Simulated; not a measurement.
# OH on Ti(0001), hcp start, 2x2 cell: photoemission fingerprints

Aim: how the adsorbate changes the work function, the valence spectrum and the core levels in OH on Ti(0001), hcp start, 2x2 cell.

Method: DFT, PBE, plane-wave PAW, default files, scalar-relativistic.

Most raw output is cut from this account.

## (1) The structure

The cell holds 4 atoms: 4 Ti. Its edges and angles: a = 2.940 Å, b = 2.940 Å, c = 21.975 Å, α = 90.0°, β = 90.0°, γ = 60.0°. It derives from Ti. Vacuum lies along c.

## (2) The clean face

The clean face is the reference for what the added atoms change.

File input.yaml:

```yaml
crystal:
  lattice:
    - [2.94, 0.0, 0.0]
    - [1.47, 2.5461146871, 0.0]
    - [0.0, 0.0, 21.975]
  atoms:
    - { symbol: Ti, position: [0.0, 0.0, 0.658703072] }
    - { symbol: Ti, position: [0.666666667, 0.666666667, 0.552901024] }
    - { symbol: Ti, position: [0.0, 0.0, 0.447098976] }
    - { symbol: Ti, position: [0.666666667, 0.666666667, 0.341296928] }
kpoints:
  mp_grid: { grid: [18, 18, 1] }
scf:
  occupations: { method: fermi_dirac, width: 0.05 }
  n_extra_bands: 12
hamiltonian:
  xc: pbe
  pseudopotentials: { kind: paw }
output:
  forces: true
  write_potential: true
  volumetric_format: []
  dos:
    projected: true
    de: 0.05
    e_range: [-30, 12]
    method: { smearing: { sigma: 0.1, scheme: gaussian } }
efield:
  axis: 3
  dipole_correction: true
relax:
  f_tol: 0.03
  max_steps: 50
  constraints: [{ sites: [2, 3] }]
```

On the command line:

```console
dft run input.yaml --threads 8 --pin off --max-ram 20480MiB --backend cpu --events-out ev --progress --plain --runs-dir out
```

The job ended after 10 s (8 threads of Arm Neoverse V2, shared host; peak memory 0.71 GiB).

The steps of the relaxation:

```csv
step,energy less that of the first step (eV),largest force component (eV/Å)
1,0.0000,0.7012
2,-0.0381,0.4815
3,-0.0563,0.0084
4,-0.0564,0.0066
5,-0.0564,0.0051
```

Forces are held to the 6 operations that the run works with; a distortion that breaks them can't arise in this run.

The atoms that moved most (Å):

```csv
atom,dx,dy,dz,length
Ti2,0.000,0.000,0.088,0.088
Ti1,0.000,0.000,-0.076,0.076
```

Final coordinates:

```cif
data_structure
_symmetry_space_group_name_H-M 'P 1'
_symmetry_Int_Tables_number 1
_cell_length_a 2.9400
_cell_length_b 2.9400
_cell_length_c 21.9750
_cell_angle_alpha 90.000
_cell_angle_beta 90.000
_cell_angle_gamma 60.000
_cell_volume 164.50
loop_
_atom_site_label
_atom_site_type_symbol
_atom_site_fract_x
_atom_site_fract_y
_atom_site_fract_z
_atom_site_occupancy
Ti1 Ti 0.00000 0.00000 0.65525 1
Ti2 Ti 0.66667 0.66667 0.55689 1
Ti3 Ti 0.00000 0.00000 0.44710 1
Ti4 Ti 0.66667 0.66667 0.34130 1
```

Numbers from this step:

* free energy: -9996.7993 eV
* energy at zero smearing: -9996.7661 eV
* smearing term TS: 0.06625 eV
* Fermi energy: 3.239 eV
* symmetry operations: 6
* zero of energy: Fermi level
* share of occupied states in no projected shell: 0.0327 of the occupied states in the window
* DOS at the Fermi level: 8.185 states/eV/cell
* work function, upper face: 4.405 eV
* work function, lower face: 4.484 eV

The planar mean, electrostatic potential oscillates, so the rows of the table below give means over windows of 1 Å about each position, cut where the curve ends. Its maxima inside the range that stand out by 2 % of the span (Å: eV): 8.6: -0.321, 11.0: -0.0502, 13.3: -1.41. Its minima: 7.5: -12.9, 9.8: -12.7, 12.2: -12.6, 14.4: -12.8.

From the Fermi level. Table of planar mean, electrostatic potential by z; means over each step:

```csv
z (Å),"planar mean, electrostatic potential (eV)"
0,4.45
1,4.48
2,4.48
3,4.48
4,4.46
5,4.21
6,2.20
7,-8.09
8,-7.75
9,-3.98
10,-10.7
11,-1.76
12,-10.2
13,-5.13
14,-8.97
15,-6.86
16,2.57
17,4.19
18,4.38
19,4.40
20,4.41
21,4.41
```

The spectra weight each projected shell by its atomic cross section (Dirac–Hartree–Slater) and angular factor, for unpolarised light with the analyser at 45° from the beam. Broadening, on top of any smearing of the DOS itself: a Gaussian of 0.15 eV and a Lorentzian of 0.05 eV plus 0.05 times the binding energy (full widths), Fermi edge at 77 K. Each atom is damped by exp[−depth/(λ cos θ)], θ = 45° from the normal, λ from the universal curve. Curves are cut 10 eV under the photon energy, above any shell that the free atom's threshold puts out of reach, or at the lower edge of the window: 7.5 eV at 21.2 eV, 7.5 eV at 60 eV, 7.5 eV at 150 eV, 7.5 eV at 1486.7 eV and 7.5 eV at 8047.8 eV. Dipole terms alone, which is rough above 3 keV; no background, satellites or final-state effects.

Share of each shell in the spectrum's area (%), by photon energy:

```csv
shell,21.2 eV,60 eV,150 eV,1486.7 eV,8047.8 eV
Ti 4s,0.8,0.9,2.1,38.2,92.5
Ti 4p*,0.1,0.1,0.2,1.8,1.2
Ti 3d,99.2,99.0,97.7,60.0,6.3
```

At the Fermi level the DOS is 8.18 states/eV a cell, and on the broadened curves Ti 3d holds 85 % of the total there.

## (3) Relaxing the atoms

System of this step: Ti16HO. The cell holds 18 atoms: 1 H, 1 O and 16 Ti. Its edges and angles: a = 5.880 Å, b = 5.880 Å, c = 23.925 Å, α = 90.0°, β = 90.0°, γ = 60.0°. It derives from Ti. How the cell was made: adsorbate; added: OH; site: hcp; coverage 0.25 monolayer; cell: 2x2; on one face. Regions: ad, 2 atoms (1 H and 1 O); L1, 4 atoms (4 Ti); L2, 4 atoms (4 Ti); L3, 4 atoms (4 Ti); rest, 4 atoms (4 Ti). Vacuum lies along c.

The cut or typed positions aren't at rest, and spectra shift with geometry, so the relaxation comes first. 8 atoms are held to stand for the bulk. A dipole correction cancels the field between unlike faces.

File input.yaml:

```yaml
crystal:
  lattice:
    - [5.88, 0.0, 0.0]
    - [2.94, 5.0922293743, 0.0]
    - [0.0, 0.0, 23.925]
  atoms:
    - { symbol: H, position: [0.429471837, 0.333333333, 0.686520376] }
    - { symbol: O, position: [0.334723527, 0.333333333, 0.65308255] }
    - { symbol: Ti, position: [0.0, 0.0, 0.605015674] }
    - { symbol: Ti, position: [0.5, 0.0, 0.605015674] }
    - { symbol: Ti, position: [0.0, 0.5, 0.605015674] }
    - { symbol: Ti, position: [0.5, 0.5, 0.605015674] }
    - { symbol: Ti, position: [0.833333333, 0.333333333, 0.507836991] }
    - { symbol: Ti, position: [0.333333333, 0.333333333, 0.507836991] }
    - { symbol: Ti, position: [0.833333333, 0.833333333, 0.507836991] }
    - { symbol: Ti, position: [0.333333333, 0.833333333, 0.507836991] }
    - { symbol: Ti, position: [0.0, 0.0, 0.410658307] }
    - { symbol: Ti, position: [0.5, 0.0, 0.410658307] }
    - { symbol: Ti, position: [0.0, 0.5, 0.410658307] }
    - { symbol: Ti, position: [0.5, 0.5, 0.410658307] }
    - { symbol: Ti, position: [0.833333333, 0.333333333, 0.313479624] }
    - { symbol: Ti, position: [0.333333333, 0.333333333, 0.313479624] }
    - { symbol: Ti, position: [0.833333333, 0.833333333, 0.313479624] }
    - { symbol: Ti, position: [0.333333333, 0.833333333, 0.313479624] }
kpoints:
  mp_grid: { grid: [6, 6, 1] }
scf:
  occupations: { method: fermi_dirac, width: 0.05 }
  n_extra_bands: 14
hamiltonian:
  xc: pbe
  pseudopotentials: { kind: paw }
output:
  forces: true
  write_potential: true
  volumetric_format: []
efield:
  axis: 3
  dipole_correction: true
relax:
  f_tol: 0.03
  max_steps: 45
  constraints: [{ sites: [10, 11, 12, 13, 14, 15, 16, 17] }]
```

It took 2.4 min on 8 threads; peak memory 3.5 GiB; 19 min of CPU time.

This run has no spin polarisation although its electron count is odd.

Relaxation path:

```csv
step,energy less that of the first step (eV),largest force component (eV/Å)
1,0.0000,1.2106
2,-0.3554,0.7370
3,-0.4709,0.7976
4,-0.5282,0.2670
5,-0.5363,0.7473
6,-0.5434,0.0118
7,-0.5434,0.0114
```

The atoms that moved most (Å):

```csv
atom,dx,dy,dz,length
H1,-0.552,0.000,0.319,0.638
Ti3,0.007,0.006,-0.248,0.248
Ti8,0.005,0.000,0.160,0.160
O2,-0.002,0.003,0.146,0.146
Ti10,0.048,-0.024,0.062,0.083
Ti9,-0.039,-0.027,0.067,0.082
Ti7,0.007,0.054,0.058,0.080
Ti4,0.001,-0.011,0.048,0.049
```

This step gave:

- free energy: -40572.8797 eV
- energy at zero smearing: -40572.7480 eV
- smearing term TS: 0.2635 eV
- Fermi energy: 3.192 eV
- symmetry operations: 1
- work function, upper face: 3.044 eV

The relaxation ends 30 meV an atom lower, with a largest force component of 0.011 eV/Å on the free atoms. For the work function, upper face, step 2 gave 4.41 eV; this run, with 18 atoms, gives 3.04 eV (-31 %).

[end of part 1 of 3]

[Logs are printed without paths, hosts, clocks, repeated set-up lines and the standing remarks that a program may print on its own settings, such as how far it seeks lower states.]

[Hosts, paths, dates, database ids (printed as entryN), source tags and the programs' standing remarks are cut or masked in the printed files.]

[Maps of the electrostatic potential energy from the program leave out the sawtooth potential of an applied field or a dipole correction, so their vacuum need not be flat; work functions include it.]
